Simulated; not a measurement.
# Calculated records

```xyz
2
Lattice="3.826 0.000 0.000 0.000 3.826 0.000 0.000 0.000 3.826" Properties=species:S:1:pos:R:3 pbc="T T T" subject="BiSb (model cell, started as CsCl type): relaxing the cell for a phonon run" method="DFT PBEsol, scalar-relativistic, plane waves, norm-conserving pseudopotentials" program="unnamed code" settings_of_one_run="cutoff 1088.46 eV, 12×12×12 k-mesh, Methfessel-Paxton occupations, smearing width 0.15 eV" cost="4 runs, 51 s in all on 4 threads of Arm Neoverse V2, shared host (the runs of this entry)" notes="The structure was built from a prototype and need not be the compound’s stable phase. Spin-orbit coupling is left out, which can matter for the heavy elements here. The starting cell was built on a prototype and not taken from a measurement, so the phase need not exist." space_group_after_relaxation_within_0p01_a="Pm-3m" lattice_constant_a="3.826 Å" lattice_constant_b="3.826 Å" lattice_constant_c="3.826 Å" volume_per_atom="28.0 Å³"
Sb    0.000    0.000    0.000
Bi    1.913    1.913    1.913
```

[Logs are printed without paths, hosts, clocks, repeated set-up lines and the standing remarks that a program may print on its own settings, such as how far it seeks lower states.]

[Hosts, paths, dates, database ids (printed as entryN), source tags and the programs' standing remarks are cut or masked in the printed files.]
